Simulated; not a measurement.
# AgC (built on the sites of a database entry of LiC): phonon inputs changed, part 2 of 2

Which inputs matter for the phonons of AgC (built on the sites of a database entry of LiC), and which break the run?

DFT PBEsol, scalar-relativistic, plane waves, PAW.

So far. Step 2 (Zone-centre response): Before it was imposed, the acoustic sum rule was missed by 1.2e-4 eV/Å² and the charge sum rule by 0.0026 e. Small misses are needed for a sound result but don't prove that mesh and cutoff are converged. The lowest optical mode is imaginary, 95.8i cm⁻¹, so the energy falls along it.

The structure was built from a prototype and need not be the compound's stable phase.

## (3) The dispersion

Stability and thermal properties need the whole zone. Linear response on a 2×2×2 q mesh gives force constants as far as a supercell of that size would, and the tensors from the zone-centre run are typed in so that the long-range dipole term is interpolated apart.

input.yaml reads:

```yaml
crystal:
  lattice:
    - [-1.7688297355, 2.4311252539, 3.1367103838]
    - [1.7688297355, -2.4311252539, 3.1367103838]
    - [1.7688297355, 2.4311252539, -3.1367103838]
  atoms:
    - { symbol: Ag, position: [0.7188214507, 0.2188214507, 0.5] }
    - { symbol: Ag, position: [0.2811785493, 0.7811785493, 0.5] }
    - { symbol: C, position: [0.1319706291, 0.0, 0.1319706291] }
    - { symbol: C, position: [0.8680293709, 0.0, 0.8680293709] }
kpoints:
  mp_grid: { grid: [8, 8, 8] }
hamiltonian:
  xc: pbesol
scf:
  occupations: { method: fixed }
output:
  eigenvalues: true
phonons:
  method: dfpt
  qmesh: [2, 2, 2]
  temperatures: { t_max: 1000, t_step: 50 }
  qpath:
    path:
      - [[0.0, 0.0, 0.0], [0.5, 0.5, -0.5], [0.32949929, 0.67050071, -0.32949929]]
      - [[-0.32949929, 0.32949929, 0.32949929], [0.0, 0.0, 0.0], [0.40017783, -0.40017783, 0.40017783]]
      - [[0.59982217, 0.40017783, -0.40017783], [0.5, 0.5, -0.5]]
      - [[0.0, 0.0, 0.0], [0.0, 0.5, 0.0], [0.25, 0.25, 0.25], [0.5, 0.0, 0.0], [0.0, 0.0, 0.0], [0.0, 0.0, 0.5], [0.25, 0.25, 0.25]]
    npoints: 10
  non_analytic_term:
    high_frequency_dielectric_tensor: [[6.243, 0.0, 0.0], [0.0, 9.6562, 0.0], [0.0, 0.0, 10.2556]]
    born_effective_charges:
      - { species: Ag, tensor: [[0.706, 0.0, 0.0], [0.0, 0.5228, 0.0], [0.0, 0.0, 0.9714]] }
      - { species: Ag, tensor: [[0.706, 0.0, 0.0], [0.0, 0.5228, 0.0], [0.0, 0.0, 0.9714]] }
      - { species: C, tensor: [[-0.706, 0.0, 0.0], [0.0, -0.5228, 0.0], [0.0, 0.0, -0.9714]] }
      - { species: C, tensor: [[-0.706, 0.0, 0.0], [0.0, -0.5228, 0.0], [0.0, 0.0, -0.9714]] }
    source: "zone-centre run at this cell"
```

Run with:

```console
dft run input.yaml --threads 8 --pin off --max-ram 14336MiB --backend cpu --events-out ev --progress --plain --runs-dir out
```

Numbers of over 12 decimals in the logs are rounded to 6 here.

The program printed:

```text
Warning: phonons: the dynamical matrix that this run interpolates holds no multipole term above the dipole-dipole one, and a site of this crystal is no centre of inversion, so its interpolated transverse optical and acoustic branches and sound speeds can stay off near Gamma, and the density of states and the thermodynamics with them. What a run solves at a wave vector of phonons.qpoints, Gamma apart, where the deck admits one, is free of this, and under fd what a larger phonons.supercell samples
[...]
Crystal: 4 atoms, lattice volume = 53.955 Å³
Basis set: ecut = 420 eV, 1047 PW (Γ), exchange–correlation on 60×60×60 points (8 copies of the dense FFT grid, shifted against one another)
Bands: 28, of which v1, the nominal top of the filled ones, is band 23 counted from 1 (22 counted from 0)
Symmetry: 8 space group operations
k-points: 95 of 512
[...]
SCF iter   1: F=—  HF=-15533.924818 eV  |F-HF|=—  |Δ(HF+E_count)|=         —  Δρ=1.33e-2  dr2=1.01e-1  ethr=1.77e-3  ⟨swp⟩=4.0  Hψ=8113  notcnv=0  defer=221
[...]
SCF iter   9: F=-15533.895243 eV  HF=-15533.895243 eV  |F-HF|=1.82e-12  |Δ(HF+E_count)|=  3.09e-11  Δρ=1.68e-7  dr2=5.87e-12  ethr=1.00e-12  ⟨swp⟩=11.0  Hψ=14554  notcnv=0
SCF 1 converged in 9 iterations: F = -15533.895243 eV  dr2 = 5.87e-12
[...]
NSCF: frozen V_eff on 95 k-points
[...]
DFPT response loops at q = (0, 0, 0) (fractional): preconditioner auto → Resta (q_TF=auto, 2.657 Å⁻¹)  ε∞=9.1 (no band partly filled); β = 1.00, the filter's whole step (`scf.mixing.beta` (0.50) is not read by the response loops at its default; to damp them type it under 1.00, their step now; it binds the ground state too); Broyden in place of MSR1
[...]
SCF converged after 9 iterations
Free energy (F): -15533.895243 eV
[...]
Internal energy: -15533.895243 eV  (E = F + TS)
E sigma→0 (E₀):  -15533.895243 eV
Fermi energy:    12.160150 eV
[...]
--- Band table (eV; the first three rows and the last of 95) ---
  k-point 0: bands = [... 19 lower, 9.8513, 11.7773, 12.0923, 12.1548, 12.8851, 16.1206, 17.8563, 19.7673, ... 1 higher]
  k-point 1: bands = [... 19 lower, 9.7506, 11.4097, 11.6681, 12.1073, 13.6249, 16.2980, 17.4432, 19.7203, ... 1 higher]
  k-point 2: bands = [... 19 lower, 9.8321, 10.7171, 11.1830, 11.9966, 14.5428, 16.0297, 17.1937, 18.7401, ... 1 higher]
  k-point 94: bands = [... 19 lower, 9.1404, 9.7588, 9.8947, 10.2145, 17.0365, 17.5721, 17.6162, 17.7719, ... 1 higher]
--- Phonons (Γ-DFPT): 6 representative perturbations + reference (Σ response iterations 19) ---
  ASR residual: 1.255e-4 → 0.000e0 eV/Å²; symmetrization residual: 1.265e-6 eV/Å²
  ASR residual per site (eV/Å²): 2.87e-5 2.87e-5 1.25e-4 1.25e-4
[...]
--- Phonons (arbitrary-q DFPT): 5 irreducible q on the 2×2×2 mesh ---
  q = [0.0000, 0.0000, 0.0000] (star 1, of the zone-centre solve; hermiticity 3.73e-8, symmetrization 1.75e-14): -95.81 -0.00 0.00 0.00 57.43 110.06 149.40 155.19 258.24 284.38 289.94 1732.21
  q = [0.0000, 0.0000, -0.5000] (star 2, 6 solved perturbations in 900 linear systems a pass and spin channel, the states on 260 of 512 k-point pairs; hermiticity 5.25e-8, symmetrization 6.59e-14): 26.68 52.47 70.03 78.04 110.09 130.24 138.78 190.07 270.98 287.77 406.96 1723.82
[...]
q = [0.0000, -0.5000, -0.5000] (star 2, 6 solved perturbations on 150 of 512 k-point pairs; hermiticity 7.57e-8, symmetrization 6.24e-14): 29.39 53.57 76.41 79.19 92.55 118.23 126.43 134.95 199.52 311.46 409.33 1726.41
[...]
sum rule: each row above includes the acoustic sum rule's correction from the zone centre's row sums; it moved no ω² by more than (1.69 cm⁻¹)²
  mesh force constants: q→R imaginary residual 2.00e-18; ASR residual 1.255e-4 → 0.000e0 eV/Å²; symmetrization residual 5.684e-14 eV/Å²
  interpolated dispersion: 116 rows × 12 modes
  density of states and harmonic sums: on the 16×20×22 q-mesh, interpolated from the force constants of a 2×2×2 supercell (with the dipole–dipole term of supplied tensors)
  largest difference from the sums on the solved wave vectors: F 7.31e-2 eV, S 1.01e-4 and C_V 2.82e-5 eV/K
  zero-point energy: 0.209706 eV/cell   skipped modes (ω ≤ 0): 606, of them read as no rigid motion or as one in doubt: 603 (1.720e-1 modes/cell left out, lowest -95.81 cm⁻¹)   left out of the sums: 1.44e-2 of the cell's modes: C_V's classical limit lies that fraction below 3 k_B per atom; for a crystal, a wire or a layer, F and S can be off by more, and a phonons.interpolated_qmesh denser along its periods is the remedy for the sampling
```

Elapsed: 88 s, on 8 threads of Intel Xeon Platinum 8259CL at 2.50GHz (Skylake/Cascade Lake), shared host; peak memory 1.2 GiB.

Numbers from this step:

```
lowest frequency on the path                            : -95.81 cm⁻¹
highest frequency on the path or at a solved wavevector : 1748 cm⁻¹
lowest mode on the q mesh (acoustic modes at Γ apart)   : -95.81 cm⁻¹
```

Frequencies (cm⁻¹) solved at each irreducible wavevector; negative means imaginary. Frequencies by wavevector, by row:

| q in reciprocal lattice units | star | mode 1 | mode 2 | mode 3 | mode 4 | mode 10 | mode 11 | mode 12 |
| --- | --- | --- | --- | --- | --- | --- | --- | --- |
| 0 0 0 | 1 | -95.8 | 0 | 0 | 0 | 284.4 | 289.9 | 1732 |
| 0 0 -0.5 | 2 | 26.7 | 52.5 | 70 | 78 | 287.8 | 407 | 1724 |
| 0 -0.5 0 | 2 | 40.2 | 61.2 | 61.4 | 73 | 308.6 | 321.9 | 1737 |
| 0 -0.5 -0.5 | 2 | 29.4 | 53.6 | 76.4 | 79.2 | 311.5 | 409.3 | 1726 |
| -0.5 -0.5 -0.5 | 1 | 6.6 | 53.2 | 71.4 | 74.8 | 330.8 | 357.2 | 1748 |

Symmetry leaves 5 wavevectors to solve. The lowest mode among them, the acoustic zeros apart, lies at Γ and is imaginary, 95.8i cm⁻¹, so the energy falls along it.

## (4) Test: a typed displacement of 0.08 Å

The change under test: a typed displacement of 0.08 Å. A short step drowns in force noise and a long one picks up anharmonic terms. Against the base run the input also has finite displacements, to which this key belongs, in place of linear response, in the unit cell and no typed dielectric and Born tensors.

input.yaml, the sections that differ from step 3:

```yaml
phonons:
  method: fd
  supercell: [1, 1, 1]
  amplitude: 0.08
# crystal, kpoints, hamiltonian, scf, output: as in step 3
```

The program printed:

```text
[...]
Crystal: 4 atoms, lattice volume = 53.955 Å³
Basis set: ecut = 420 eV, 1047 PW (Γ), exchange–correlation on 60×60×60 points (8 copies of the dense FFT grid, shifted against one another)
Bands: 28, of which v1, the nominal top of the filled ones, is band 23 counted from 1 (22 counted from 0)
Symmetry: 8 space group operations
k-points: 95 of 512
[...]
SCF iter   1: F=—  HF=-15533.924815 eV  |F-HF|=—  |Δ(HF+E_count)|=         —  Δρ=1.33e-2  dr2=1.01e-1  ethr=1.77e-3  ⟨swp⟩=4.0  Hψ=8113  notcnv=0  defer=221
[...]
SCF iter   8: F=-15533.895243 eV  HF=-15533.895243 eV  |F-HF|=2.73e-11  |Δ(HF+E_count)|=   8.61e-9  Δρ=8.21e-7  dr2=1.50e-10  ethr=2.17e-12  ⟨swp⟩=10.0  Hψ=12676  notcnv=0
SCF 1 converged in 8 iterations: F = -15533.895243 eV  dr2 = 1.50e-10
[...]
WARN: the harmonic batch is taken at displacements of 0.04 Å and a dr2 threshold of 1.0e-9 eV from here on, in place of the typed 0.08 Å and 1.0e-9 eV, a step that its levels, its solves or its constants may not bear out (scf.occupations.method, Limitations)
SCF iter   1: F=—  HF=-15533.924815 eV  |F-HF|=—  |Δ(HF+E_count)|=         —  Δρ=1.33e-2  dr2=1.01e-1  ethr=1.77e-3  ⟨swp⟩=4.0  Hψ=8113  notcnv=0  defer=221
[...]
SCF iter   8: F=-15533.895243 eV  HF=-15533.895243 eV  |F-HF|=2.73e-11  |Δ(HF+E_count)|=   8.61e-9  Δρ=8.21e-7  dr2=1.50e-10  ethr=2.17e-12  ⟨swp⟩=10.0  Hψ=12676  notcnv=0
SCF 2 converged in 8 iterations: F = -15533.895243 eV  dr2 = 1.50e-10
Symmetry: 2 space group operations
k-points: 150 of 512 (time reversal used)
[...]
iter 1 solved again at ethr=7.73e-6 eV; its pass at ethr=3.10e-3 eV (dr2=3.56e-3 eV) is discarded
[...]
SCF iter   9: F=-15533.894949 eV  HF=-15533.894949 eV  |F-HF|=1.82e-12  |Δ(HF+E_count)|=  8.91e-11  Δρ=2.67e-7  dr2=1.50e-11  ethr=1.00e-12  ⟨swp⟩=3.0  Hψ=16641  notcnv=0
SCF 3 converged in 9 iterations: F = -15533.894949 eV  dr2 = 1.50e-11
[...]
SCF iter  10: F=-15533.867642 eV  HF=-15533.867642 eV  |F-HF|=1.46e-11  |Δ(HF+E_count)|=  5.46e-10  Δρ=5.03e-7  dr2=5.69e-11  ethr=1.00e-12  ⟨swp⟩=3.7  Hψ=17639  notcnv=0
SCF 4 converged in 10 iterations: F = -15533.867642 eV  dr2 = 5.69e-11
[...]
SCF iter  10: F=-15533.866052 eV  HF=-15533.866052 eV  |F-HF|=3.82e-11  |Δ(HF+E_count)|=  3.98e-10  Δρ=5.72e-7  dr2=8.64e-11  ethr=1.00e-12  ⟨swp⟩=3.6  Hψ=17458  notcnv=0
SCF 5 converged in 10 iterations: F = -15533.866052 eV  dr2 = 8.64e-11
[...]
SCF iter   8: F=-15533.894862 eV  HF=-15533.894862 eV  |F-HF|=5.46e-12  |Δ(HF+E_count)|=  2.18e-10  Δρ=4.27e-7  dr2=3.19e-11  ethr=1.00e-12  ⟨swp⟩=5.0  Hψ=17009  notcnv=0
SCF 6 converged in 8 iterations: F = -15533.894862 eV  dr2 = 3.19e-11
[...]
SCF iter   9: F=-15533.890896 eV  HF=-15533.890896 eV  |F-HF|=4.73e-11  |Δ(HF+E_count)|=  1.40e-10  Δρ=4.50e-7  dr2=6.91e-11  ethr=1.00e-12  ⟨swp⟩=3.0  Hψ=16772  notcnv=0
SCF 7 converged in 9 iterations: F = -15533.890896 eV  dr2 = 6.91e-11
[...]
SCF 8 converged in 9 iterations: F = -15533.891261 eV  dr2 = 5.35e-11
the harmonic batch is solved at displacements of 0.02 Å and a dr2 threshold of 1.0e-9 eV too, to whose constants those of 0.04 Å and 1.0e-9 eV are held (scf.occupations.method, Limitations)
[...]
SCF 9 converged in 8 iterations: F = -15533.895243 eV  dr2 = 1.50e-10
[...]
SCF 10 converged in 8 iterations: F = -15533.895172 eV  dr2 = 2.96e-11
[...]
SCF 11 converged in 9 iterations: F = -15533.888248 eV  dr2 = 1.67e-11
[...]
SCF 12 converged in 10 iterations: F = -15533.888041 eV  dr2 = 1.01e-11
[...]
SCF 13 converged in 8 iterations: F = -15533.895148 eV  dr2 = 8.67e-12
[...]
SCF 14 converged in 9 iterations: F = -15533.894187 eV  dr2 = 1.43e-11
[...]
SCF 15 converged in 9 iterations: F = -15533.894220 eV  dr2 = 1.76e-11
the harmonic batch is taken at displacements of 0.02 Å and a dr2 threshold of 1.0e-9 eV from here on, in place of 0.04 Å and 1.0e-9 eV, a step that its levels, its solves or its constants may not bear out (scf.occupations.method, Limitations); of what is allowed (1 % of a squared frequency or a pattern's product, and what the solves leave) the two part by 4.93
[...]
SCF 16 converged in 8 iterations: F = -15533.895243 eV  dr2 = 1.50e-10
[...]
SCF 17 converged in 7 iterations: F = -15533.895225 eV  dr2 = 2.68e-11
[...]
SCF 18 converged in 9 iterations: F = -15533.893483 eV  dr2 = 9.57e-11
[...]
SCF 19 converged in 10 iterations: F = -15533.893453 eV  dr2 = 3.03e-12
[...]
SCF 20 converged in 7 iterations: F = -15533.895219 eV  dr2 = 6.88e-11
[...]
SCF iter   8: F=-15533.894984 eV  HF=-15533.894984 eV  |F-HF|=4.00e-11  |Δ(HF+E_count)|=  8.37e-11  Δρ=2.85e-7  dr2=4.67e-11  ethr=1.00e-12  ⟨swp⟩=4.0  Hψ=13823  notcnv=0
SCF 21 converged in 8 iterations: F = -15533.894984 eV  dr2 = 4.67e-11
[...]
SCF iter   8: F=-15533.894982 eV  HF=-15533.894982 eV  |F-HF|=2.00e-11  |Δ(HF+E_count)|=  8.37e-11  Δρ=2.38e-7  dr2=2.89e-11  ethr=1.00e-12  ⟨swp⟩=4.0  Hψ=13815  notcnv=0
SCF 22 converged in 8 iterations: F = -15533.894982 eV  dr2 = 2.89e-11
[...]
SCF iter   1: F=—  HF=-15533.924815 eV  |F-HF|=—  |Δ(HF+E_count)|=         —  Δρ=1.33e-2  dr2=1.01e-1  ethr=1.77e-3  ⟨swp⟩=4.0  Hψ=8113  notcnv=0  defer=221
[...]
SCF iter   8: F=-15533.895243 eV  HF=-15533.895243 eV  |F-HF|=2.73e-11  |Δ(HF+E_count)|=   8.60e-9  Δρ=8.21e-7  dr2=1.50e-10  ethr=1.00e-12  ⟨swp⟩=8.3  Hψ=13622  notcnv=0
SCF 23 converged in 8 iterations: F = -15533.895243 eV  dr2 = 1.50e-10
[...]
SCF iter   8: F=-15533.895238 eV  HF=-15533.895238 eV  |F-HF|=1.82e-12  |Δ(HF+E_count)|=  3.82e-11  Δρ=6.97e-8  dr2=1.35e-12  ethr=1.00e-12  ⟨swp⟩=4.0  Hψ=13797  notcnv=0
SCF 24 converged in 8 iterations: F = -15533.895238 eV  dr2 = 1.35e-12
[...]
SCF iter   8: F=-15533.894802 eV  HF=-15533.894802 eV  |F-HF|=7.28e-12  |Δ(HF+E_count)|=  5.13e-10  Δρ=4.43e-7  dr2=3.94e-11  ethr=1.00e-12  ⟨swp⟩=4.6  Hψ=14143  notcnv=0
SCF 25 converged in 8 iterations: F = -15533.894802 eV  dr2 = 3.94e-11
[...]
SCF iter   8: F=-15533.894796 eV  HF=-15533.894796 eV  |F-HF|=7.28e-12  |Δ(HF+E_count)|=  5.13e-10  Δρ=4.67e-7  dr2=5.23e-11  ethr=1.00e-12  ⟨swp⟩=4.9  Hψ=14382  notcnv=0
SCF 26 converged in 8 iterations: F = -15533.894796 eV  dr2 = 5.23e-11
[...]
SCF iter   7: F=-15533.895237 eV  HF=-15533.895237 eV  |F-HF|=5.46e-12  |Δ(HF+E_count)|=  6.37e-11  Δρ=1.65e-7  dr2=1.08e-11  ethr=1.00e-12  ⟨swp⟩=4.9  Hψ=14122  notcnv=0
SCF 27 converged in 7 iterations: F = -15533.895237 eV  dr2 = 1.08e-11
[...]
SCF iter   7: F=-15533.895180 eV  HF=-15533.895180 eV  |F-HF|=2.00e-11  |Δ(HF+E_count)|=  2.06e-10  Δρ=6.02e-7  dr2=4.57e-11  ethr=1.00e-12  ⟨swp⟩=3.0  Hψ=16729  notcnv=0
SCF 28 converged in 7 iterations: F = -15533.895180 eV  dr2 = 4.57e-11
[...]
SCF iter   7: F=-15533.895176 eV  HF=-15533.895176 eV  |F-HF|=1.27e-11  |Δ(HF+E_count)|=  2.02e-10  Δρ=6.03e-7  dr2=4.59e-11  ethr=1.00e-12  ⟨swp⟩=3.0  Hψ=16831  notcnv=0
SCF 29 converged in 7 iterations: F = -15533.895176 eV  dr2 = 4.59e-11
[...]
SCF converged after 8 iterations
Free energy (F): -15533.895243 eV
[...]
Internal energy: -15533.895243 eV  (E = F + TS)
E sigma→0 (E₀):  -15533.895243 eV
Fermi energy:    12.160148 eV
[...]
--- Forces (eV/Å), atoms counted from 1 ---
  atom   1  Ag    -0.00000000    -0.00000000    -0.00056913
  atom   2  Ag     0.00000000     0.00000000     0.00056913
  atom   3  C     -0.00000000     0.00039733     0.00000000
  atom   4  C      0.00000000    -0.00039733     0.00000000
  max |Σ_I F_I| component: 1.08e-19 eV/Å
--- Band table (eV; the first three rows and the last of 95) ---
  k-point 0: bands = [... 19 lower, 9.8512, 11.7773, 12.0923, 12.1548, 12.8851, 16.1206, 17.8563, 19.7673, ... 1 higher]
  k-point 1: bands = [... 19 lower, 9.7506, 11.4097, 11.6681, 12.1073, 13.6249, 16.2980, 17.4432, 19.7203, ... 1 higher]
  k-point 2: bands = [... 19 lower, 9.8321, 10.7171, 11.1830, 11.9966, 14.5428, 16.0297, 17.1937, 18.7401, ... 1 higher]
  k-point 94: bands = [... 19 lower, 9.1404, 9.7588, 9.8947, 10.2145, 17.0365, 17.5721, 17.6162, 17.7719, ... 1 higher]
--- Phonons: 6 displaced members + reference (amplitude 0.005 Å, Σ member SCF iterations 45) ---
  symmetry images taken by strict's conditions (phonons.symmetry_images: auto; settled by no image being taken that strict refuses)
  ASR residual: 1.684e-3 → 0.000e0 eV/Å²; symmetrization residual: 1.499e-4 eV/Å²
  largest component of a force at the reference: 5.7e-4 eV/Å
  ASR residual per site (eV/Å²): 9.49e-4 9.49e-4 1.68e-3 1.68e-3
[...]
```

Run time: 63 s. Hardware: 8 threads; peak memory 0.64 GiB; 7.9 min of CPU time.

Numbers from this step:

```yaml
sum_rule_residual_before_enforcement: 0.001684 eV/Å²
```

Without the LO-TO term. Patterns of degenerate modes are one choice out of their space. The modes at Γ (shares of kinetic energy by element, %) (negative means imaginary):

| mode | frequency (cm⁻¹) | symmetry | Ag % | C % |
| --- | --- | --- | --- | --- |
| 1 | -95.8 | B3u | 10 | 90 |
| 2 | 0.0 | acoustic | 90 | 10 |
| 3 | 0.0 | acoustic | 90 | 10 |
| 4 | 0.0 | acoustic | 90 | 10 |
| 5 | 57.4 | B2g | 100 | 0 |
| 6 | 110.0 | B3g | 96 | 4 |
| 7 | 149.4 | Ag | 100 | 0 |
| 8 | 155.3 | B1g | 0 | 100 |
| 9 | 258.3 | B1u | 10 | 90 |
| 10 | 284.4 | B2u | 10 | 90 |
| 11 | 289.8 | B3g | 4 | 96 |
| 12 | 1732.2 | Ag | 0 | 100 |

With finite displacements and a typed displacement of 0.08 Å in place of linear response, the modes at Γ move by up to 0.1 cm⁻¹. The program judged the typed step too long and went on with 0.005 Å, as its log says.

## (5) Summary of results

| Property | Result |
| --- | --- |
| highest optical mode at the zone centre (no LO-TO term), base | 1732 cm⁻¹ |
| lowest optical zone-centre mode, base | -95.8 cm⁻¹ |
| highest optical mode at the zone centre (no LO-TO term), a typed displacement of 0.08 Å | 1732 cm⁻¹ |
| lowest optical zone-centre mode, a typed displacement of 0.08 Å | -95.8 cm⁻¹ |

**Reading.** With finite displacements and a typed displacement of 0.08 Å in place of linear response, the modes at Γ move by up to 0.1 cm⁻¹. The program judged the typed step too long and went on with 0.005 Å, as its log says. The base run itself has imaginary modes: it ran to its end, but the structure is not a minimum. With the field response the log warns that the k mesh is coarse for the force constants too, so the frequencies may not be converged. The q mesh stands for a supercell only 7.1 Å across, so branches between the solved wavevectors are rough. The program warns that the interpolation holds no quadrupole term, so branches close to Γ can be off in this crystal. The starting cell was built on a prototype and not taken from a measurement, so the phase need not exist. These are harmonic frequencies at zero temperature: anharmonic shifts, linewidths and thermal expansion are left out.

[Logs are printed without paths, hosts, clocks, repeated set-up lines and the standing remarks that a program may print on its own settings, such as how far it seeks lower states.]

[Hosts, paths, dates, database ids (printed as entryN), source tags and the programs' standing remarks are cut or masked in the printed files.]
